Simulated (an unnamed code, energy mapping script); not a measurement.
## CrP2S7 monolayer: J from the energies of magnetic orders

Wanted: the magnetic order of CrP2S7 monolayer, its couplings and an estimate of its ordering temperature, by LDA+U (2.98 eV).

Main program and level: unnamed code; LDA with U = 2.98 eV on Cr d, ortho-atomic projectors; plane waves, U on orthogonalised atomic orbitals unless named otherwise, collinear spin, no spin–orbit coupling.

### Step 1. The starting structure

The cell holds 10 atoms: 1 Cr, 7 S and 2 P. Cell: a = 6.393 Å, b = 6.393 Å, c = 18.520 Å, α = 90.0°, β = 90.0°, γ = 95.7°. It derives from CrP2S7. one layer cut from the bulk crystal, unrelaxed, 15 A of vacuum. Vacuum lies along c.

The cell comes from a database of computed structures, and need not be the one that the compound takes in experiment.

The U corrects the self-interaction that lets semilocal functionals spread d and f electrons too far. Its value here is typed, not computed.

### Step 2. A first run with parallel moments

One run in the crystal's own cell, under LDA with U = 3.68 eV on Cr d, ortho-atomic projectors, shows which elements keep a moment. Transition or f elements with 0.3 μB or more enter the spin model; moments induced on other atoms do not.

Input file input.yaml:

```yaml
crystal:
  lattice:
    - [6.392835054, 5.0e-09, 0.0]
    - [-0.640413, 6.360676946, 0.0]
    - [0.0, 0.0, 18.519958]
  atoms:
    - { symbol: Cr, position: [0.506891, 0.493109, 0.5], spin: 3.0 }
    - { symbol: S, position: [0.505147, 0.164364, 0.559537] }
    - { symbol: S, position: [0.209527, 0.547989, 0.576631] }
    - { symbol: S, position: [0.343746, 0.289627, 0.404969] }
    - { symbol: S, position: [0.710373, 0.656254, 0.595031] }
    - { symbol: S, position: [0.452011, 0.790473, 0.423369] }
    - { symbol: S, position: [0.835636, 0.494853, 0.440463] }
    - { symbol: P, position: [0.962503, 0.660889, 0.52683] }
    - { symbol: S, position: [0.015556, 0.984444, 0.5] }
    - { symbol: P, position: [0.339111, 0.037497, 0.47317] }
magnetization:
  spin_polarized: true
kpoints:
  mp_grid: { grid: [4, 4, 1] }
hamiltonian:
  xc: lda
  hubbard:
    sites: [{ species: Cr, l: d, u_eff: 3.68 }]
    projectors: ortho-atomic
scf:
  occupations: { method: fermi_dirac, width: 0.05 }
output:
  eigenvalues: true
```

Launch:

```
dft run input.yaml --threads 4 --pin off --max-ram 8192MiB --backend cpu --events-out ev --progress --plain --runs-dir out
```

Numbers of over 12 decimals in the logs are rounded to 6 here.

Log:

```text
Engine: dft, aarch64-unknown-linux-gnu
Pseudopotentials: kind: paw
Pseudopotential: Cr, paw, valence charge 14, recommended cutoff 420 eV (normal), Cr.paw
Pseudopotential: S, paw, valence charge 6, recommended cutoff 420 eV (normal), S.paw
Pseudopotential: P, paw, valence charge 5, recommended cutoff 420 eV (normal), P.paw
Functional definition: SPW92
  exchange = slater_x
  correlation = pw_c
Crystal: 10 atoms, lattice volume = 753.073 Å³
Basis set: ecut = 420 eV, 14729 PW (Γ)
Bands: 45, of which v1, the nominal top of the filled ones, is band 33 counted from 1 (32 counted from 0)
Symmetry: 2 space group operations
Space group: C2 (ITA 5), of the structure as read, at distance tolerance 9.1e-5 Å
Magnetic group: BNS 5.13 (UNI 20), of the structure as read, at distance tolerance 9.1e-5 Å
k-points: 7 of 16 (time reversal used)
Non-local potential: Cr, projectors of the file, l = 0: 3, l = 1: 2, l = 2: 3, l = 3: 1
Non-local potential: S, projectors of the file, l = 0: 2, l = 1: 2, l = 2: 2
Non-local potential: P, projectors of the file, l = 0: 2, l = 1: 2, l = 2: 2
PAW form: soft (Blöchl's): semilocal exchange-correlation on the pseudo side does not see the compensation charge
PAW frozen core: Cr, regenerated for the run's functional, and the local potential with it (the file was generated under x = pbe(κ = 0.804, μ = 0.219515), c = pbe(β = 0.066725))
PAW frozen core: S, regenerated for the run's functional, and the local potential with it (the file was generated under x = pbe(κ = 0.804, μ = 0.219515), c = pbe(β = 0.066725))
PAW frozen core: P, regenerated for the run's functional, and the local potential with it (the file was generated under x = pbe(κ = 0.804, μ = 0.219515), c = pbe(β = 0.066725))
PAW one-centre angular grid: Cr, 590 points (default); XC on 64 Gauss nodes
PAW one-centre angular grid: S, 110 points (default); XC on 64 Gauss nodes
PAW one-centre angular grid: P, 110 points (default); XC on 64 Gauss nodes
Initial density: superposition of atomic densities (neutral atoms: chi_scale 0, normalization atom)
Starting moments: Σ|m| = 3 μB on 1 of 10 sites
Initial wavefunctions: pseudopotential atomic-orbital guess
Functional: x = slater, c = lda
SCF iter   1: F=—  HF=-10864.227141 eV  |F-HF|=—  |Δ(HF+E_count)|=         —  Δρ=3.86e-2 (↑3.86e-2 ↓1.65e-2)  dr2=2.53e1  dr2_m=1.50e0  M=2.000 μB ∫|m|=2.755 μB  β_m=0.30  ethr=3.10e-3  ⟨swp⟩=12.0  Hψ=3594  notcnv=0  defer=1
preconditioner: auto → none  [metal: Δε(μ)=0.067 eV  Ē_g=9.821 eV  σ=0.050 eV  W_gap=0.32  n_scr=74 (ndim 8)  ℏωp=10.3 eV  f_vac=0.654  D(μ)=4.27/eV (n_scr^D=8)  sad-step TF]
[...]
iter 23 met the thresholds in force, and the SCF goes on: an eigenvalue changes by 1.27 meV, over its tolerance of 1.00 meV (output.eigenvalues, Limitations)
SCF iter  23: F=-10860.926375 eV  HF=-10860.926375 eV  |F-HF|=1.03e-9  |Δ(HF+E_count)|=  4.64e-10  Δρ=2.17e-7 (↑2.17e-7 ↓6.57e-8)  dr2=1.21e-9  dr2_m=6.39e-11  M=2.007 μB ∫|m|=4.351 μB  β_m=1.00  ethr=4.23e-12  ⟨swp⟩=1.1  Hψ=1514  notcnv=0  κ⁻¹=9.5e-4(r=3)
SCF iter  24: F=-10860.926375 eV  HF=-10860.926375 eV  |F-HF|=2.26e-10  |Δ(HF+E_count)|=  7.82e-11  Δρ=1.08e-7 (↑1.08e-7 ↓4.01e-8)  dr2=2.49e-10  dr2_m=1.54e-11  M=2.007 μB ∫|m|=4.351 μB  ethr=1.83e-12  ⟨swp⟩=1.1  Hψ=1525  notcnv=0
SCF 1 converged in 24 iterations: F = -10860.926375 eV  dr2 = 2.49e-10
[...]
SCF converged after 24 iterations
an eigenvalue changed by more than its tolerance at an iteration that met the thresholds in force, so the SCF went on 4 times, its first undamped step at iteration 20: the last check found none over its tolerance
Magnetization: 2.0070 μB (34.0035 up, 31.9965 down)
Absolute magnetization: 4.3496 μB (∫|ρ↑−ρ↓|, with the PAW one-centre terms)
Spin contamination: 0.8862 ħ² per cell (⟨S²⟩ above its minimum at these occupations)
Per-site moments (μB) at R_I (Å): [(2.747113, 0.976640), (-0.122919, 0.842390), (-0.086022, 0.834613), (-0.088324, 0.843828), (-0.088324, 0.843828), (-0.086022, 0.834613), (-0.122919, 0.842390), (0.011409, 0.834613), (-0.040145, 0.875025), (0.011409, 0.834613)]
Free energy (F): -10860.926375 eV
Harris-Foulkes:  -10860.926375 eV  (|F-HF|=2.26e-10)
Internal energy: -10860.889868 eV  (E = F + TS)
E sigma→0 (E₀):  -10860.908121 eV
Entropy (-TS):   -0.036507 eV (-3.651 meV/atom)
Fermi energy:    -3.360188 eV
--- Per-component energies (eV) ---
  E_band       = -930.827752
  E_kinetic    = 1233.634948
  E_local      = -21907.191264  (includes V_loc(G=0)·N_el)
  E_nonlocal   = 361.344635
  E_hartree    = 10294.916049
  E_xc         = -930.448715
  E_vxc        = -908.096928  (∫ρ·V_xc dr)
  E_hubbard    = 2.321023  (on-site DFT+U / exact-exchange correction)
  E_vhub       = -4.154739  (the Hubbard potential's part of the band-sum identity)
  E_paw        = -6203.576865  (= ΣΔE_a)
  E_vpaw       = -296.197128  (= ΣTr[D̂ρ^β])
  E_aug_tail   = 0.000375  (compensation charges beyond the density's cutoff)
  E_ewald      = 6286.437737
  E_core_change = 1.672210  (= ΣΔE_core)
  E_smearing   = -0.036507  (= −TS)
  E_closure    = 0.000000  (closes the sum)
  Σ components = -10860.926375   (vs F -10860.926375, Δ=0.00e0)
--- Band table (eV; the first three rows and the last of 14) ---
  k-point 0 ↑: bands = [... 29 lower, -4.0408, -3.9085, -3.7936, -3.7659, -3.3067, -3.2549, -1.2633, -1.0171, ... 8 higher]
  k-point 1 ↑: bands = [... 29 lower, -4.1433, -3.9641, -3.8521, -3.7081, -3.4497, -3.2299, -1.4846, -1.0239, ... 8 higher]
  k-point 2 ↑: bands = [... 29 lower, -4.2334, -4.0221, -3.7342, -3.7300, -3.5250, -3.1926, -1.6982, -1.0234, ... 8 higher]
  k-point 6 ↓: bands = [... 29 lower, -3.8537, -3.8111, -3.7517, -0.7644, -0.4254, -0.0109, 0.0547, 0.1425, ... 8 higher]
Occupation matrices written to <dir>
```

Run time: 26 s. Hardware: 4 threads of Arm Neoverse V2, shared host; peak memory 1.3 GiB.

Spin moment in the sphere by atom:

```csv
atom,spin moment in the sphere (μB)
Cr1,2.75
S2,-0.12
S3,-0.09
S4,-0.09
S5,-0.09
S6,-0.09
S7,-0.12
P8,0.01
S9,-0.04
P10,0.01
```

The run ends ferromagnetic; Cr carries the moments.

### Step 3. One set of occupation matrices for all orders

A corrected shell can settle in several orbital fillings. One parallel run, with an occupation width a fifth wider than the orders use, therefore is to supply the occupation matrices. All orders start from them.

input.yaml, as its differences from that of step 2:

```diff
@@ -19,3 +19,3 @@
 kpoints:
-  mp_grid: { grid: [4, 4, 1] }
+  mp_grid: { grid: [7, 7, 1] }
 hamiltonian:
@@ -23,6 +23,6 @@
   hubbard:
-    sites: [{ species: Cr, l: d, u_eff: 3.68 }]
+    sites: [{ species: Cr, l: d, u_eff: 2.98 }]
     projectors: ortho-atomic
 scf:
-  occupations: { method: fermi_dirac, width: 0.05 }
+  occupations: { method: fermi_dirac, width: 0.084 }
 output:
```

Log:

```text
[...]
Crystal: 10 atoms, lattice volume = 753.073 Å³
Basis set: ecut = 420 eV, 14729 PW (Γ)
Bands: 45, of which v1, the nominal top of the filled ones, is band 33 counted from 1 (32 counted from 0)
Symmetry: 2 space group operations
[...]
k-points: 16 of 49 (time reversal used)
[...]
Starting moments: Σ|m| = 3 μB on 1 of 10 sites
[...]
SCF iter   1: F=—  HF=-10864.964254 eV  |F-HF|=—  |Δ(HF+E_count)|=         —  Δρ=4.00e-2 (↑4.00e-2 ↓1.62e-2)  dr2=2.66e1  dr2_m=1.67e0  M=2.000 μB ∫|m|=2.609 μB  β_m=0.30  ethr=3.10e-3  ⟨swp⟩=11.1  Hψ=8190  notcnv=0
[...]
SCF iter  20: F=-10861.414329 eV  HF=-10861.414329 eV  |F-HF|=1.75e-10  |Δ(HF+E_count)|=  5.98e-10  Δρ=2.81e-7 (↑2.81e-7 ↓1.38e-7)  dr2=7.95e-10  dr2_m=2.27e-10  M=2.051 μB ∫|m|=4.079 μB  ethr=2.11e-11  ⟨swp⟩=1.0  Hψ=3393  notcnv=0
SCF 1 converged in 20 iterations: F = -10861.414329 eV  dr2 = 7.95e-10
[...]
SCF converged after 20 iterations
[...]
Magnetization: 2.0512 μB (34.0256 up, 31.9744 down)
Absolute magnetization: 4.0779 μB (∫|ρ↑−ρ↓|, with the PAW one-centre terms)
[...]
Per-site moments (μB) at R_I (Å): [(2.649285, 0.976640), (-0.105879, 0.842390), (-0.073529, 0.834613), (-0.080100, 0.843828), (-0.080100, 0.843828), (-0.073529, 0.834613), (-0.105879, 0.842390), (0.011486, 0.834613), (-0.031570, 0.875025), (0.011486, 0.834613)]
Free energy (F): -10861.414329 eV
[...]
Internal energy: -10861.310025 eV  (E = F + TS)
E sigma→0 (E₀):  -10861.362177 eV
Entropy (-TS):   -0.104304 eV (-10.430 meV/atom)
Fermi energy:    -3.315910 eV
[...]
--- Band table (eV; the first three rows and the last of 32) ---
  k-point 0 ↑: bands = [... 29 lower, -3.9998, -3.9054, -3.7867, -3.7613, -3.2617, -3.2382, -1.2355, -0.9898, ... 8 higher]
  k-point 1 ↑: bands = [... 29 lower, -4.0140, -3.9467, -3.8386, -3.7114, -3.3339, -3.2161, -1.3184, -0.9937, ... 8 higher]
  k-point 2 ↑: bands = [... 29 lower, -4.1844, -3.9487, -3.8110, -3.6720, -3.4316, -3.1884, -1.5013, -0.9972, ... 8 higher]
  k-point 15 ↓: bands = [... 29 lower, -3.9075, -3.7831, -3.7236, -0.7837, -0.6142, -0.3008, -0.1261, -0.0714, ... 8 higher]
Occupation matrices written to <dir>
```

Wall time 54 s (4 threads); peak memory 1.7 GiB; 3.5 min of CPU time.

Read from the output:

```
final state                       : ferromagnetic
electrons in the corrected shells : 4.796 e
largest moment                    : 2.649 μB
```

### Step 4. Parallel start in cell A (20 atoms)

Each cell gets its own parallel run on the same mesh, so that most of the mesh error cancels in the differences.

Input file input.yaml:

```yaml
crystal:
  lattice:
    - [6.392835054, 5.0e-09, 0.0]
    - [-1.280826, 12.721353892, 0.0]
    - [0.0, 0.0, 18.519958]
  atoms:
    - { symbol: Cr, position: [0.506891, 0.2465545, 0.5], spin: 3.0 }
    - { symbol: Cr, position: [0.506891, 0.7465545, 0.5], spin: 3.0 }
    - { symbol: S, position: [0.505147, 0.082182, 0.559537] }
    - { symbol: S, position: [0.505147, 0.582182, 0.559537] }
    - { symbol: S, position: [0.209527, 0.2739945, 0.576631] }
    - { symbol: S, position: [0.209527, 0.7739945, 0.576631] }
    - { symbol: S, position: [0.343746, 0.1448135, 0.404969] }
    - { symbol: S, position: [0.343746, 0.6448135, 0.404969] }
    - { symbol: S, position: [0.710373, 0.328127, 0.595031] }
    - { symbol: S, position: [0.710373, 0.828127, 0.595031] }
    - { symbol: S, position: [0.452011, 0.3952365, 0.423369] }
    - { symbol: S, position: [0.452011, 0.8952365, 0.423369] }
    - { symbol: S, position: [0.835636, 0.2474265, 0.440463] }
    - { symbol: S, position: [0.835636, 0.7474265, 0.440463] }
    - { symbol: P, position: [0.962503, 0.3304445, 0.52683] }
    - { symbol: P, position: [0.962503, 0.8304445, 0.52683] }
    - { symbol: S, position: [0.015556, 0.492222, 0.5] }
    - { symbol: S, position: [0.015556, 0.992222, 0.5] }
    - { symbol: P, position: [0.339111, 0.0187485, 0.47317] }
    - { symbol: P, position: [0.339111, 0.5187485, 0.47317] }
magnetization:
  spin_polarized: true
kpoints:
  mp_grid: { grid: [7, 4, 1] }
hamiltonian:
  xc: lda
  hubbard:
    sites:
      - { species: Cr, l: d, u_eff: 2.98 }
      - { site: 0, l: d, u_eff: 2.98, starting_ns: [{ spin: up, occupation_matrix: cr1_major }, { spin: down, occupation_matrix: cr1_minor }] }
      - { site: 1, l: d, u_eff: 2.98, starting_ns: [{ spin: up, occupation_matrix: cr1_major }, { spin: down, occupation_matrix: cr1_minor }] }
    projectors: ortho-atomic
    occupation_matrices:
      cr1_major:
        matrix:
          - [0.924, 0.078, 0.086, 0.005, -0.05]
          - [0.078, 0.694, -0.046, -0.151, 0.063]
          - [0.086, -0.046, 0.685, 0.121, 0.099]
          - [0.005, -0.151, 0.121, 0.736, -0.014]
          - [-0.05, 0.063, 0.099, -0.014, 0.873]
      cr1_minor:
        matrix:
          - [0.097, -0.047, -0.052, -0.003, 0.029]
          - [-0.047, 0.226, 0.037, 0.079, -0.036]
          - [-0.052, 0.037, 0.234, -0.063, -0.055]
          - [-0.003, 0.079, -0.063, 0.196, 0.007]
          - [0.029, -0.036, -0.055, 0.007, 0.131]
scf:
  occupations: { method: fermi_dirac, width: 0.07 }
output:
  eigenvalues: true
  write_density: true
  write_potential: true
  elf: true
  volumetric_format: npy
```

Log:

```text
[...]
Crystal: 20 atoms, lattice volume = 1506.145 Å³
Basis set: ecut = 420 eV, 29459 PW (Γ)
Bands: 89, of which v1, the nominal top of the filled ones, is band 66 counted from 1 (65 counted from 0)
Symmetry: 2 space group operations
[...]
k-points: 15 of 28 (time reversal used)
[...]
Starting moments: Σ|m| = 6 μB on 2 of 20 sites
[...]
SCF iter   1: F=—  HF=-21730.605315 eV  |F-HF|=—  |Δ(HF+E_count)|=         —  Δρ=4.06e-2 (↑4.06e-2 ↓1.62e-2)  dr2=5.39e1  dr2_m=3.51e0  M=4.000 μB ∫|m|=5.069 μB  β_m=0.30  ethr=3.10e-3  ⟨swp⟩=8.5  Hψ=13894  notcnv=0  defer=75
[...]
SCF iter  20: F=-21722.796886 eV  HF=-21722.796886 eV  |F-HF|=1.70e-8  |Δ(HF+E_count)|=   3.18e-9  Δρ=5.46e-7 (↑5.46e-7 ↓3.13e-7)  dr2=1.79e-8  dr2_m=2.59e-10  M=4.050 μB ∫|m|=8.203 μB  ethr=1.00e-12  ⟨swp⟩=1.4  Hψ=8371  notcnv=0
SCF 1 converged in 20 iterations: F = -21722.796886 eV  dr2 = 1.79e-8
[...]
WARN: The output density's exchange-correlation potential varies sharply where the density is thin. Do not read a vacuum level from v_tot or v_xc, or from such a field of the output density. On a cell that repeats whose density bears no net charge and no dipole along the vacuum's axis use v_es (v_loc + v_h of the components); under efield.dipole_correction with no amplitude use v_es + v_field, which holds any externa [...]
SCF converged after 20 iterations
[...]
Magnetization: 4.0495 μB (68.0248 up, 63.9752 down)
Absolute magnetization: 8.2002 μB (∫|ρ↑−ρ↓|, with the PAW one-centre terms)
[...]
Per-site moments (μB) at R_I (Å): [(2.647196, 0.976640), (2.647196, 0.976640), (-0.109136, 0.842390), (-0.109136, 0.842390), (-0.075627, 0.834613), (-0.075627, 0.834613), (-0.080075, 0.843828), (-0.080075, 0.843828), (-0.080075, 0.843828), (-0.080075, 0.843828), (-0.075630, 0.834613), (-0.075630, 0.834613), (-0.109133, 0.842390), (-0.109133, 0.842390), (0.011596, 0.834613), (0.011596, 0.834613), (-0.033537, 0.875025), (-0.033537, 0.875025), (0.011596, 0.834613), (0.011596, 0.834613)]
Free energy (F): -21722.796886 eV
[...]
Internal energy: -21722.653442 eV  (E = F + TS)
E sigma→0 (E₀):  -21722.725164 eV
Entropy (-TS):   -0.143444 eV (-7.172 meV/atom)
Fermi energy:    -3.321321 eV
[...]
--- Specified on-site occupations, and those of the state reported ---
  electrons in the specified blocks: 9.5920 specified, 9.5936 found
  site 0 (l=d) ↑: largest change of an orbital's occupation 0.0031; electrons 3.9120 specified, 3.9114 found; spectral distance 0.0042
[...]
site 0 (l=d) ↓: largest change of an orbital's occupation 0.0011; electrons 0.8840 specified, 0.8854 found; spectral distance 0.0009
[...]
--- Band table (eV; the first three rows and the last of 30) ---
  k-point 0 ↑: bands = [... 62 lower, -3.7856, -3.7604, -3.7123, -3.6494, -3.5115, -3.2614, -3.2366, -3.1512, ... 19 higher]
  k-point 1 ↑: bands = [... 62 lower, -3.8324, -3.7694, -3.7185, -3.6518, -3.4769, -3.3204, -3.2177, -3.1665, ... 19 higher]
  k-point 2 ↑: bands = [... 62 lower, -3.8227, -3.8227, -3.6775, -3.6775, -3.4100, -3.4100, -3.1951, -3.1951, ... 19 higher]
  k-point 14 ↓: bands = [... 62 lower, -3.6967, -3.6283, -1.0132, -0.9006, -0.4652, -0.4432, -0.2911, -0.2087, ... 19 higher]
Occupation matrices written to <dir>
```

It took 4.6 min on 4 threads; peak memory 6.1 GiB.

Spin moment in the sphere by atom:

```csv
atom,spin moment in the sphere (μB)
Cr1,2.65
Cr2,2.65
S3,-0.11
S4,-0.11
S5,-0.08
S6,-0.08
S7,-0.08
S8,-0.08
S9,-0.08
S10,-0.08
S11,-0.08
S12,-0.08
S13,-0.11
S14,-0.11
P15,0.01
P16,0.01
S17,-0.03
S18,-0.03
P19,0.01
P20,0.01
```

The run ends ferromagnetic.

Spin density in the cb plane at fractional x = 0.339, with atoms of S and P within 0.2 Å of it.

Ten even steps from '0' (-3.72 × 1e-2 e/Å³) to '9' (8.22 × 1e-2 e/Å³), each cell a mean:
```
33333333333333332223333322333333333333333333
33333333333333332222333333333333333333333333
33333333333333332211123322233333333333333333
33333333333333332210233321223333333333333333
33333333333333333222455310123333333333333333
33333333333333333234698421223333333333333333
33333333333333333212599643333333333333333333
33333333333333332200356533333333333333333333
33333333333333221220233322223333333333333333
33333333333333221022232211223333333333333333
33333333333333322223333322223333333333333333
33333333333333333233333322233333333333333333
33333333333333332223333322333333333333333333
33333333333333332222333333333333333333333333
33333333333333332211123322233333333333333333
33333333333333332210233321223333333333333333
33333333333333333222455310123333333333333333
33333333333333333234698421223333333333333333
33333333333333333212599643333333333333333333
33333333333333332200356533333333333333333333
33333333333333221220233322223333333333333333
33333333333333221022232211223333333333333333
33333333333333322223333322223333333333333333
33333333333333333233333322233333333333333333
```
Columns run along c (18.5 Å), rows up along b (12.8 Å). Atoms in or near the plane, at fractional coordinates: S at (0.40, 0.14), S at (0.40, 0.64), P at (0.47, 0.02), P at (0.47, 0.52).

ELF in the cb plane at fractional x = 0.339, with atoms of S and P within 0.2 Å of it. It is the smooth field of the valence electrons, not physical close to the nuclei.

Ten even steps from '0' (0.00) to '9' (0.91), each cell a mean:
```
00000000000000012468755421100000000000000000
00000000000001368888863100000000000000000000
00000000000002589998741013331000000000000000
00000000000000368999731368875200000000000000
00000000000000012455312699986300000000000000
00000000000000000122112598875200000000000000
00000000000001256787411256542000000000000000
00000000000013699669721122100000000000000000
00000000000015899316631344310000000000000000
00000000000014799778754578863100000000000000
00000000000001345678537778875200000000000000
00000000000000000255005755653100000000000000
00000000000000012468755421100000000000000000
00000000000001368888863100000000000000000000
00000000000002589998741013331000000000000000
00000000000000368999731368875200000000000000
00000000000000012455312699986300000000000000
00000000000000000122112598875200000000000000
00000000000001256787411256542000000000000000
00000000000013699669721122100000000000000000
00000000000015899316631344310000000000000000
00000000000014799778754578863100000000000000
00000000000001345678537778875200000000000000
00000000000000000255005755653100000000000000
```
Columns run along c (18.5 Å), rows up along b (12.8 Å). Atoms in or near the plane, at fractional coordinates: S at (0.40, 0.14), S at (0.40, 0.64), P at (0.47, 0.02), P at (0.47, 0.52).

[end of part 1 of 2]

[Logs and program files are shortened in this print: banners, set-up blocks, solver, clock and traceback lines can be left out without a mark of their own.]

[Logs are printed without paths, hosts, clocks, repeated set-up lines and the standing remarks that a program may print on its own settings, such as how far it seeks lower states.]

[Hosts, paths, dates, database ids (printed as entryN), source tags and the programs' standing remarks are cut or masked in the printed files.]

[Where a cell is said to come from a database of computed structures, the database is the Materials Project.]
